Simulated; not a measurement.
WO2 (2H monolayer), computed twice by G0W0.

The cell holds 3 atoms: 1 W and 2 O. Its edges and angles: a = 2.808 Å, b = 2.808 Å, c = 28.100 Å, α = 90.0°, β = 90.0°, γ = 120.0°. Vacuum lies along c.

```xyz
3
Lattice="2.8080 0.0000 0.0000 -1.4040 2.4318 0.0000 0.0000 0.0000 28.1000" Properties=species:S:1:pos:R:3
W     0.0000    1.6212   14.0500
O     1.4040    0.8106   15.2777
O     1.4040    0.8106   12.8223
```

The structure was relaxed with PBEsol. The runs that relaxed it are not among those shown. Spin-orbit coupling is left out unless a run names it.

The first (start PBEsol, 6×6×1 mesh, 172 empty bands, screening to 54 eV, PAW set soft_1 files; 4 threads of Arm Neoverse N1, shared host) gave, on its mesh: starting gap 1.43 eV, G0W0 gap 2.56 eV, mean of 1 + 4πα/V (set by the cell height) 2.27, 54 s.

The second gave: starting gap 1.43 eV, G0W0 gap 2.75 eV, mean of 1 + 4πα/V (set by the cell height) 2.31, 16 s.

What was changed in the input? Choose among start, files, mesh, bands and cutoff, frequency model or another key.

Changed: empty bands from 172 to 61 and screening cutoff (eV) from 54.0 to 27.0. The starting gap stayed, which rules out the functional and points to the GW step. Other changes could give like numbers; this is the one that was made.

Limits: not at the basis limit; coarse mesh for a sheet; no spin-orbit coupling.

[Paths, hosts, dates, memory and timing lines, banners, echoed tables and standing remarks are left out of the program output.]

[Logs are printed without paths, hosts, clocks, repeated set-up lines and the standing remarks that a program may print on its own settings, such as how far it seeks lower states.]

[Runs of the session that timed out or met a known fault of the program may be left out.]

[Cells called generated may have been cut or substituted from an entry of the Crystallography Open Database or the Materials Project.]

[Hosts, paths, dates, database ids (printed as entryN), source tags and the programs' standing remarks are cut or masked in the printed files.]
